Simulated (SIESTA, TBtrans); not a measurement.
# 1 layer of Al in Ir(111), on the host's in-plane sites: electron transport, first of a series

How does the conductance change along a series of junctions, the first being 1 layer of Al in Ir(111), on the host's in-plane sites? The current runs along the third cell vector; the first and last atoms are layers of the leads.

Calculated with SIESTA 5.4.2 and TBtrans 5.4.2; PBE, numerical atomic orbitals (DZP), PseudoDojo norm-conserving files converted to PSML; Green functions with half-infinite leads, in the first sound run; inputs show where later runs differ.

Report form: the programs' logs are mostly left out.

## (1) The starting structure

The cell holds 15 atoms: 14 Ir and 1 Al. Cell: a = 2.737 Å, b = 2.737 Å, c = 33.823 Å, α = 90.0°, β = 90.0°, γ = 60.0°. Regions: left electrode layer, 3 atoms (3 Ir); scattering region, 9 atoms (8 Ir and 1 Al); right electrode layer, 3 atoms (3 Ir). The structure's axis is c.

As a file:

```xyz
15
Lattice="2.7365 0.0000 0.0000 1.3683 2.3699 0.0000 0.0000 0.0000 33.8228" Properties=species:S:1:pos:R:3 pbc="T T T"
Ir    0.0000    0.0000    1.1172
Ir    1.3683    0.7900    3.3515
Ir    2.7365    1.5799    5.5859
Ir    0.0000    0.0000    7.8202
Ir    1.3683    0.7900   10.0546
Ir    2.7365    1.5799   12.2889
Al    0.0000    0.0000   14.6770
Ir    1.3683    0.7900   17.0652
Ir    2.7365    1.5799   19.2995
Ir    0.0000    0.0000   21.5339
Ir    1.3683    0.7900   23.7682
Ir    2.7365    1.5799   26.0025
Ir    0.0000    0.0000   28.2369
Ir    1.3683    0.7900   30.4712
Ir    2.7365    1.5799   32.7056
```

## (2) The electrode

First the electrode alone: a periodic run of one principal layer, saved for the self-energies. Its Fermi level is the reference for all that follows.

The input, ELEC.fdf:

```
SystemLabel ELEC
NumberOfAtoms 3
NumberOfSpecies 2
%block ChemicalSpeciesLabel
  1 77 Ir
  2 13 Al
%endblock ChemicalSpeciesLabel
LatticeConstant 1.0 Ang
%block LatticeVectors
  2.736503 0.000000 0.000000
  1.368252 2.369881 0.000000
  0.000000 0.000000 6.703037
%endblock LatticeVectors
AtomicCoordinatesFormat Ang
%block AtomicCoordinatesAndAtomicSpecies
  0.000000 0.000000 1.117173 1
  1.368252 0.789960 3.351518 1
  2.736503 1.579921 5.585864 1
%endblock AtomicCoordinatesAndAtomicSpecies
XC.Functional GGA
XC.Authors PBE
PAO.BasisSize DZP
PAO.EnergyShift 0.01 Ry
PAO.SplitNorm 0.15
Mesh.Cutoff 300 Ry
ElectronicTemperature 300 K
Spin non-polarized
MaxSCFIterations 200
SCF.MustConverge true
SCF.DM.Tolerance 0.0001
SCF.H.Tolerance 0.001 eV
SCF.Mixer.Method Pulay
SCF.Mixer.Weight 0.05
SCF.Mixer.History 10
WriteMullikenPop 1
%block kgrid.MonkhorstPack
  10 0 0 0.0
  0 10 0 0.0
  0 0 14 0.0
%endblock kgrid.MonkhorstPack
Diag.ParallelOverK true
TS.HS.Save true
TS.DE.Save true
```

Command:

```bash
> OMP_NUM_THREADS=1 mpirun -n 4 siesta ELEC.fdf > s0.lead.out
```

Elapsed: 16 s, on 4 MPI ranks of Arm Neoverse V1, shared host; peak memory 0.68 GiB.

This step gave:

- free energy: -9397.3442 eV
- Fermi energy: -1.320 eV
- orbitals: 57
- largest coupling past the next principal layer: 0 eV

SIESTA lists orbital radii in bohr. The longest on the lead's atoms, 5.96 bohr, is 3.15 Å, so two such orbitals overlap up to 6.31 Å; the nearest atoms of layers two apart are 9.08 Å apart. The projectors of the pseudopotentials let the Hamiltonian reach a little farther than the overlap.

A principal layer may touch only the next one. The stored Hamiltonian has no element past the next layer.

## (3) Self-consistent junction, 0 V, 15 atoms, case layers 1

This step: PBE, numerical atomic orbitals (DZP), PseudoDojo norm-conserving files converted to PSML; periodic run of the junction (SIESTA 5.4.2).

The junction runs as a periodic cell, and its Hamiltonian is saved for the transmission.

The input, DEV.fdf:

```
SystemLabel DEV
NumberOfAtoms 15
NumberOfSpecies 2
%block ChemicalSpeciesLabel
  1 77 Ir
  2 13 Al
%endblock ChemicalSpeciesLabel
LatticeConstant 1.0 Ang
%block LatticeVectors
  2.736503 0.000000 0.000000
  1.368252 2.369881 0.000000
  0.000000 0.000000 33.822756
%endblock LatticeVectors
AtomicCoordinatesFormat Ang
%block AtomicCoordinatesAndAtomicSpecies
  0.000000 0.000000 1.117173 1
  1.368252 0.789960 3.351518 1
  2.736503 1.579921 5.585864 1
  0.000000 0.000000 7.820209 1
  1.368252 0.789960 10.054555 1
  2.736503 1.579921 12.288900 1
  0.000000 0.000000 14.677032 2
  1.368252 0.789960 17.065164 1
  2.736503 1.579921 19.299510 1
  0.000000 0.000000 21.533855 1
  1.368252 0.789960 23.768201 1
  2.736503 1.579921 26.002546 1
  0.000000 0.000000 28.236892 1
  1.368252 0.789960 30.471237 1
  2.736503 1.579921 32.705583 1
%endblock AtomicCoordinatesAndAtomicSpecies
XC.Functional GGA
XC.Authors PBE
PAO.BasisSize DZP
PAO.EnergyShift 0.01 Ry
PAO.SplitNorm 0.15
Mesh.Cutoff 300 Ry
ElectronicTemperature 300 K
Spin non-polarized
MaxSCFIterations 200
SCF.MustConverge true
SCF.DM.Tolerance 0.0001
SCF.H.Tolerance 0.001 eV
SCF.Mixer.Method Pulay
SCF.Mixer.Weight 0.05
SCF.Mixer.History 10
WriteMullikenPop 1
%block kgrid.MonkhorstPack
  10 0 0 0.0
  0 10 0 0.0
  0 0 2 0.0
%endblock kgrid.MonkhorstPack
%block TS.Elecs
  Left
  Right
%endblock TS.Elecs
%block TS.Elec.Left
  HS ELEC.TSHS
  DM-init bulk
  chemical-potential Left
  semi-inf-direction -A3
  electrode-position 1
  bulk true
  Eta 0.0001 eV
  Out-of-core true
  tbt.Out-of-core false
%endblock TS.Elec.Left
%block TS.Elec.Right
  HS ELEC.TSHS
  DM-init bulk
  chemical-potential Right
  semi-inf-direction +A3
  electrode-position end -1
  bulk true
  Eta 0.0001 eV
  Out-of-core true
  tbt.Out-of-core false
%endblock TS.Elec.Right
%block TS.ChemPots
  Left
  Right
%endblock TS.ChemPots
%block TS.ChemPot.Left
  mu V/2
  contour.eq
    begin
      C-Left
      T-Left
    end
%endblock TS.ChemPot.Left
%block TS.Contour.C-Left
  part circle
  from -120.0 eV + V/2 to -10 kT + V/2
  points 40
  method g-legendre
%endblock TS.Contour.C-Left
%block TS.Contour.T-Left
  part tail
  from prev to inf
  points 10
  method g-fermi
%endblock TS.Contour.T-Left
%block TS.ChemPot.Right
  mu -V/2
  contour.eq
    begin
      C-Right
      T-Right
    end
%endblock TS.ChemPot.Right
%block TS.Contour.C-Right
  part circle
  from -120.0 eV - V/2 to -10 kT - V/2
  points 40
  method g-legendre
%endblock TS.Contour.C-Right
%block TS.Contour.T-Right
  part tail
  from prev to inf
  points 10
  method g-fermi
%endblock TS.Contour.T-Right
TS.Elecs.Neglect.Principal true
TS.Contours.Eq.Pole 2.5 eV
%block TS.Contours.nEq
  neq
%endblock TS.Contours.nEq
%block TS.Contour.nEq.neq
  part line
  from -|V|/2 - 5 kT to |V|/2 + 5 kT
  delta 0.02 eV
  method mid-rule
%endblock TS.Contour.nEq.neq
Diag.ParallelOverK true
SaveElectrostaticPotential true
DM.UseSaveDM true
SolutionMethod diagon
TS.HS.Save true
```

Command:

```bash
> OMP_NUM_THREADS=1 mpirun -n 4 siesta DEV.fdf > s0.scf0.out
```

Wall time 1.8 min (4 MPI ranks); peak memory 1 GiB.

Numbers from this step:

| Property | Result |
| --- | --- |
| free energy | -43918.0257 eV |
| Fermi energy | -1.600 eV |
| orbitals | 279 |
| lead step | -0.01192 eV |

This run is periodic; the leads' self-energies come in only at the next step. Counted from each run's Fermi level, the end layer's on-site energies lie 0.012 eV from those of the bulk electrode, a small step on average. The largest force on an atom between the electrode layers is 1.8 eV/Å, so this geometry lies well off its minimum at this level.

## (4) Transmission at zero bias, 15 atoms, case layers 1

This step: PBE, numerical atomic orbitals (DZP), PseudoDojo norm-conserving files converted to PSML; Hamiltonian of the periodic cell between leads' self-energies (TBtrans 5.4.2).

With the Hamiltonian fixed, the transmission follows on an energy grid along the real axis; no further self-consistency is needed.

The input, TBT.fdf:

```
TS.Voltage 0 eV
TBT.HS DEV.TSHS
%block TBT.k
  18 0 0 0.0
  0 18 0 0.0
  0 0 1 0.0
%endblock TBT.k
%block TBT.Contour.line
  from -1.02 eV to 1.02 eV
  delta 0.04 eV
  method mid-rule
%endblock TBT.Contour.line
TBT.T.Bulk true
TBT.DOS.Gf true
TBT.T.Eig 0
TBT.Elecs.Eta 0.0001 eV
%include DEV.fdf
```

Command:

```bash
> OMP_NUM_THREADS=1 mpirun -n 4 tbtrans TBT.fdf > s0.tbt0.out
```

Elapsed: 56 s, on 4 MPI ranks; peak memory 0.23 GiB.

Numbers from this step:

* transmission at the Fermi level: 0.4214
* open channels of the lead: 1.690
* conductance: 0.4258 G₀
* conductance per area: 5.09e14 S/m²
* thermopower: -5.922 μV/K

One spin. Transmission against energy, zero at the Fermi level:

energy (eV), transmission and a bar from the least value:
```
   -1.000      0.508 ########
   -0.960      0.506 ########
   -0.880      0.481 ######
   -0.840      0.474 #####
   -0.800      0.474 #####
   -0.720      0.473 #####
   -0.680      0.447 ###
   -0.640      0.449 ###
   -0.560      0.460 ####
   -0.520      0.458 ####
   -0.440      0.406 
   -0.400      0.411 #
   -0.360      0.422 #
   -0.280      0.429 ##
   -0.240      0.458 ####
   -0.200      0.461 ####
   -0.120      0.404 
   -0.080      0.406 
   -0.040      0.409 
    0.000      0.421 #
    0.040      0.440 ###
    0.080      0.460 ####
    0.120      0.483 ######
    0.200      0.528 ##########
    0.240      0.538 ##########
    0.280      0.552 ###########
    0.360      0.597 ###############
    0.400      0.590 ##############
    0.440      0.636 ##################
    0.520      0.634 ##################
    0.560      0.673 #####################
    0.640      0.715 ########################
    0.680      0.730 #########################
    0.720      0.713 ########################
    0.800      0.716 ########################
    0.840      0.734 #########################
    0.880      0.785 #############################
    0.960      0.759 ###########################
    1.000      0.795 ##############################
```

At the mean Fermi level; k in fractions of b1, b2. Transmission by k, the first 40 of 164 rows:

```tsv
k1	k2	weight	t
-0.4444	-1.69e-17	0.006173	0.1466
-0.3889	-3.51e-17	0.006173	0.001879
-0.3333	6.09e-18	0.006173	0.8571
-0.2778	7.66e-18	0.006173	0.8753
-0.2222	-8.43e-18	0.006173	0.8762
-0.1667	3.04e-18	0.006173	0.8213
-0.1111	-4.21e-18	0.006173	0.6227
-0.05556	-2.11e-18	0.006173	0.1573
0	0	0.003086	9.20e-4
0.5	3.82e-17	0.003086	0.0233
-0.4444	0.05556	0.006173	0.1751
-0.3889	0.05556	0.006173	0.006211
-0.3333	0.05556	0.006173	0.9356
-0.2778	0.05556	0.006173	0.5508
-0.2222	0.05556	0.006173	0.861
-0.1667	0.05556	0.006173	0.8438
-0.1111	0.05556	0.006173	0.7511
-0.05556	0.05556	0.006173	0.5089
0	0.05556	0.006173	0.1572
0.05556	0.05556	0.006173	0.1573
0.1111	0.05556	0.006173	0.5089
0.1667	0.05556	0.006173	0.7511
0.2222	0.05556	0.006173	0.8438
0.2778	0.05556	0.006173	0.861
0.3333	0.05556	0.006173	0.5506
0.3889	0.05556	0.006173	0.9356
0.4444	0.05556	0.006173	0.006213
0.5	0.05556	0.006173	0.1751
-0.4444	0.1111	0.006173	0.03828
-0.3889	0.1111	0.006173	0.1054
-0.3333	0.1111	0.006173	0.6686
-0.2778	0.1111	0.006173	0.6895
-0.2222	0.1111	0.006173	0.1574
-0.1667	0.1111	0.006173	0.8267
-0.1111	0.1111	0.006173	0.8072
-0.05556	0.1111	0.006173	0.7511
0	0.1111	0.006173	0.6227
0.05556	0.1111	0.006173	0.5089
0.1111	0.1111	0.006173	0.6227
0.1667	0.1111	0.006173	0.7511
```

Mulliken DOS an atom, one spin over height of the atomic layer and energy from the Fermi level.

Ten even steps from '0' (0.10 states/eV) to '9' (0.98 states/eV), each cell a mean:
```
535153445
765156767
874047778
875057789
975047899
874047787
764047777
664046545
564046534
764046666
454045455
343034344
233033223
235053232
334043233
434043333
644044556
534043546
434043445
334043333
335053343
345054342
```
Columns: height of the atomic layer (Å) from 7.82 to 26.0; rows upwards: energy from the Fermi level (eV) from -1 to 1.

One spin. Open channels of the lead against energy, zero at the Fermi level:

```tsv
energy (eV)	open channels of the lead
-1.000	1.54
-0.960	1.54
-0.880	1.50
-0.840	1.50
-0.800	1.50
-0.720	1.54
-0.680	1.59
-0.640	1.65
-0.560	1.71
-0.520	1.63
-0.440	1.52
-0.400	1.56
-0.360	1.52
-0.280	1.45
-0.240	1.45
-0.200	1.45
-0.120	1.45
-0.080	1.52
-0.040	1.58
0.000	1.69
0.040	1.69
0.080	1.71
0.120	1.75
0.200	1.78
0.240	1.78
0.280	1.75
0.360	1.87
0.400	1.86
0.440	1.99
0.520	2.04
0.560	1.97
0.640	2.02
0.680	1.97
0.720	1.91
0.800	1.75
0.840	1.69
0.880	1.56
0.960	1.25
1.000	1.16
```

One spin; device region. The density of states, device by energy, zero at the Fermi level; read off at these points:

```tsv
energy (eV)	density of states, device (states/eV)
-1.000	3.97
-0.960	3.88
-0.880	3.96
-0.840	3.76
-0.800	3.63
-0.720	3.78
-0.680	4.34
-0.640	4.61
-0.560	4.39
-0.520	4.51
-0.440	3.84
-0.400	3.69
-0.360	3.48
-0.280	3.17
-0.240	3.42
-0.200	3.58
-0.120	3.03
-0.080	3.54
-0.040	3.75
0.000	4.28
0.040	4.27
0.080	4.46
0.120	5.63
0.200	4.56
0.240	4.49
0.280	4.92
0.360	5.05
0.400	4.99
0.440	6.23
0.520	6.00
0.560	5.82
0.600	7.01
0.640	6.30
0.680	6.09
0.720	6.26
0.800	5.74
0.840	5.66
0.880	6.06
0.960	4.46
1.000	4.16
```

The conductance is 0.426 G0. By hand: With G0 = 2e²/h = 77.48 µS, G = 0.426 × 77.48 µS = 33.0 µS, a resistance of 30.3 kΩ a cell. Mott's formula S = −(π²k²T/3e) d ln T/dE has the factor 7.33 µV/K × eV at 300 K; T(−0.05 eV) = 0.4081 and T(+0.05 eV) = 0.4453 give a slope of 0.871 per eV and S ≈ -6.38 µV/K, against -5.92 from the full integral. Per area that is a resistance of 0.00197 Ω µm², or 1.46 fΩ m² once the contact resistance of the lead's 1.650 channels (thermal mean) is taken off.

## (5) Self-consistent junction, 0 V, 15 atoms, case layers 2

This step: PBE, numerical atomic orbitals (DZP), PseudoDojo norm-conserving files converted to PSML; periodic run of the junction (SIESTA 5.4.2).

System of this step: 2 layers of Al in Ir(111), on the host's in-plane sites. The cell holds 15 atoms: 13 Ir and 2 Al. Its edges and angles: a = 2.737 Å, b = 2.737 Å, c = 34.130 Å, α = 90.0°, β = 90.0°, γ = 60.0°. Regions: left electrode layer, 3 atoms (3 Ir); scattering region, 9 atoms (7 Ir and 2 Al); right electrode layer, 3 atoms (3 Ir). The structure's axis is c.

Changed here: layers 2.

Edit DEV.fdf of step 3 so:

```diff
@@ -11,3 +11,3 @@
   1.368252 2.369881 0.000000
-  0.000000 0.000000 33.822756
+  0.000000 0.000000 34.130328
 %endblock LatticeVectors
@@ -22,10 +22,10 @@
   0.000000 0.000000 14.677032 2
-  1.368252 0.789960 17.065164 1
-  2.736503 1.579921 19.299510 1
-  0.000000 0.000000 21.533855 1
-  1.368252 0.789960 23.768201 1
-  2.736503 1.579921 26.002546 1
-  0.000000 0.000000 28.236892 1
-  1.368252 0.789960 30.471237 1
-  2.736503 1.579921 32.705583 1
+  1.368252 0.789960 17.218950 2
+  2.736503 1.579921 19.607082 1
+  0.000000 0.000000 21.841428 1
+  1.368252 0.789960 24.075773 1
+  2.736503 1.579921 26.310119 1
+  0.000000 0.000000 28.544464 1
+  1.368252 0.789960 30.778810 1
+  2.736503 1.579921 33.013155 1
 %endblock AtomicCoordinatesAndAtomicSpecies
```

Command:

```bash
> OMP_NUM_THREADS=1 mpirun -n 4 siesta DEV.fdf > s1.scf0.out
```

Wall time 2.1 min (4 MPI ranks); peak memory 1.1 GiB.

Counted from each run's Fermi level, the end layer's on-site energies lie 0.017 eV from those of the bulk electrode, a small step on average. The largest force on an atom between the electrode layers is 1.4 eV/Å, so this geometry lies well off its minimum at this level.

## (6) T(E) at 0 V, 15 atoms, case layers 2

This step: PBE, numerical atomic orbitals (DZP), PseudoDojo norm-conserving files converted to PSML; Hamiltonian of the periodic cell between leads' self-energies (TBtrans 5.4.2).

TBT.fdf is that of step 4.

Command:

```bash
> OMP_NUM_THREADS=1 mpirun -n 4 tbtrans TBT.fdf > s1.tbt0.out
```

The job ended after 61 s (4 MPI ranks; peak memory 0.21 GiB).

One spin. Table of transmission by energy, zero at the Fermi level:

```tsv
energy (eV)	transmission
-1.000	0.513
-0.920	0.523
-0.800	0.558
-0.720	0.543
-0.600	0.596
-0.520	0.637
-0.440	0.621
-0.320	0.656
-0.240	0.709
-0.160	0.629
-0.040	0.689
0.000	0.704
0.040	0.712
0.160	0.717
0.240	0.745
0.320	0.723
0.440	0.822
0.520	0.779
0.600	0.800
0.720	0.763
0.800	0.725
0.880	0.792
0.920	0.736
1.000	0.658
```

The conductance is 0.698 G0, 1.6 times that of the case layers 1. Per area that is a resistance of 0.00120 Ω µm², or 0.692 fΩ m² once the contact resistance of the lead's 1.650 channels (thermal mean) is taken off.

## (7) The junction at zero bias, 15 atoms, case layers 3

This step: PBE, numerical atomic orbitals (DZP), PseudoDojo norm-conserving files converted to PSML; periodic run of the junction (SIESTA 5.4.2).

System of this step: 3 layers of Al in Ir(111), on the host's in-plane sites. The cell holds 15 atoms: 12 Ir and 3 Al. Its edges and angles: a = 2.737 Å, b = 2.737 Å, c = 34.438 Å, α = 90.0°, β = 90.0°, γ = 60.0°. Regions: left electrode layer, 3 atoms (3 Ir); scattering region, 9 atoms (6 Ir and 3 Al); right electrode layer, 3 atoms (3 Ir). The structure's axis is c.

Changed here: layers 3.

Edit DEV.fdf of step 5 so:

```diff
@@ -11,3 +11,3 @@
   1.368252 2.369881 0.000000
-  0.000000 0.000000 34.130328
+  0.000000 0.000000 34.437901
 %endblock LatticeVectors
@@ -23,9 +23,9 @@
   1.368252 0.789960 17.218950 2
-  2.736503 1.579921 19.607082 1
-  0.000000 0.000000 21.841428 1
-  1.368252 0.789960 24.075773 1
-  2.736503 1.579921 26.310119 1
-  0.000000 0.000000 28.544464 1
-  1.368252 0.789960 30.778810 1
-  2.736503 1.579921 33.013155 1
+  2.736503 1.579921 19.760868 2
+  0.000000 0.000000 22.149000 1
+  1.368252 0.789960 24.383346 1
+  2.736503 1.579921 26.617691 1
+  0.000000 0.000000 28.852037 1
+  1.368252 0.789960 31.086382 1
+  2.736503 1.579921 33.320728 1
 %endblock AtomicCoordinatesAndAtomicSpecies
```

Command:

```bash
> OMP_NUM_THREADS=1 mpirun -n 4 siesta DEV.fdf > s2.scf0.out
```

Wall time 2.1 min (4 MPI ranks); peak memory 1.1 GiB.

Counted from each run's Fermi level, the end layer's on-site energies lie 0.017 eV from those of the bulk electrode, a small step on average. The largest force on an atom between the electrode layers is 1.5 eV/Å, so this geometry lies well off its minimum at this level.

## (8) T(E) at 0 V, 15 atoms, case layers 3

This step: PBE, numerical atomic orbitals (DZP), PseudoDojo norm-conserving files converted to PSML; Hamiltonian of the periodic cell between leads' self-energies (TBtrans 5.4.2).

TBT.fdf is that of step 6.

Command:

```bash
> OMP_NUM_THREADS=1 mpirun -n 4 tbtrans TBT.fdf > s2.tbt0.out
```

Wall time 59 s (4 MPI ranks); peak memory 0.22 GiB.

One spin. Transmission against energy, zero at the Fermi level:

energy (eV), transmission and a bar from the least value:
```
   -1.000      0.496 #
   -0.920      0.555 #######
   -0.880      0.577 ##########
   -0.800      0.611 #############
   -0.720      0.534 #####
   -0.640      0.559 ########
   -0.600      0.565 ########
   -0.560      0.573 #########
   -0.520      0.557 ########
   -0.440      0.525 ####
   -0.360      0.485 
   -0.320      0.515 ###
   -0.280      0.536 #####
   -0.240      0.501 ##
   -0.160      0.519 ####
   -0.120      0.552 #######
   -0.040      0.534 #####
    0.000      0.542 ######
    0.040      0.557 ########
    0.120      0.559 ########
    0.160      0.575 ##########
    0.240      0.627 ###############
    0.320      0.580 ##########
    0.360      0.633 ################
    0.440      0.700 #######################
    0.520      0.724 #########################
    0.600      0.750 ############################
    0.640      0.767 ##############################
    0.720      0.723 #########################
    0.800      0.623 ###############
    0.880      0.589 ###########
    0.920      0.599 ############
    1.000      0.555 #######
```

The conductance is 0.545 G0, 28 % over that of the case layers 1. Per area that is a resistance of 0.00154 Ω µm², or 1.03 fΩ m² once the contact resistance of the lead's 1.650 channels (thermal mean) is taken off.

## (9) Self-consistent junction, 0 V, 18 atoms, case layers 4

This step: PBE, numerical atomic orbitals (DZP), PseudoDojo norm-conserving files converted to PSML; periodic run of the junction (SIESTA 5.4.2).

System of this step: 4 layers of Al in Ir(111), on the host's in-plane sites. The cell holds 18 atoms: 14 Ir and 4 Al. Cell: a = 2.737 Å, b = 2.737 Å, c = 41.449 Å, α = 90.0°, β = 90.0°, γ = 60.0°. Regions: left electrode layer, 3 atoms (3 Ir); scattering region, 12 atoms (8 Ir and 4 Al); right electrode layer, 3 atoms (3 Ir). The structure's axis is c.

Changed here: layers 4.

Edit DEV.fdf of step 7 so:

```diff
@@ -1,3 +1,3 @@
 SystemLabel DEV
-NumberOfAtoms 15
+NumberOfAtoms 18
 NumberOfSpecies 2
@@ -11,3 +11,3 @@
   1.368252 2.369881 0.000000
-  0.000000 0.000000 34.437901
+  0.000000 0.000000 41.448510
 %endblock LatticeVectors
@@ -24,8 +24,11 @@
   2.736503 1.579921 19.760868 2
-  0.000000 0.000000 22.149000 1
-  1.368252 0.789960 24.383346 1
-  2.736503 1.579921 26.617691 1
-  0.000000 0.000000 28.852037 1
-  1.368252 0.789960 31.086382 1
-  2.736503 1.579921 33.320728 1
+  0.000000 0.000000 22.302786 2
+  1.368252 0.789960 24.690918 1
+  2.736503 1.579921 26.925264 1
+  0.000000 0.000000 29.159609 1
+  1.368252 0.789960 31.393955 1
+  2.736503 1.579921 33.628300 1
+  0.000000 0.000000 35.862646 1
+  1.368252 0.789960 38.096991 1
+  2.736503 1.579921 40.331337 1
 %endblock AtomicCoordinatesAndAtomicSpecies
```

Command:

```bash
> OMP_NUM_THREADS=1 mpirun -n 4 siesta DEV.fdf > s3.scf0.out
```

Run time: 3.8 min. Hardware: 4 MPI ranks; peak memory 1.2 GiB.

Counted from each run's Fermi level, the end layer's on-site energies lie 0.011 eV from those of the bulk electrode, a small step on average. The largest force on an atom between the electrode layers is 1.5 eV/Å, so this geometry lies well off its minimum at this level.

[end of part 1 of 2]

[Logs are printed without paths, hosts, clocks, repeated set-up lines and the standing remarks that a program may print on its own settings, such as how far it seeks lower states.]

[Hosts, paths, dates, database ids (printed as entryN), source tags and the programs' standing remarks are cut or masked in the printed files.]
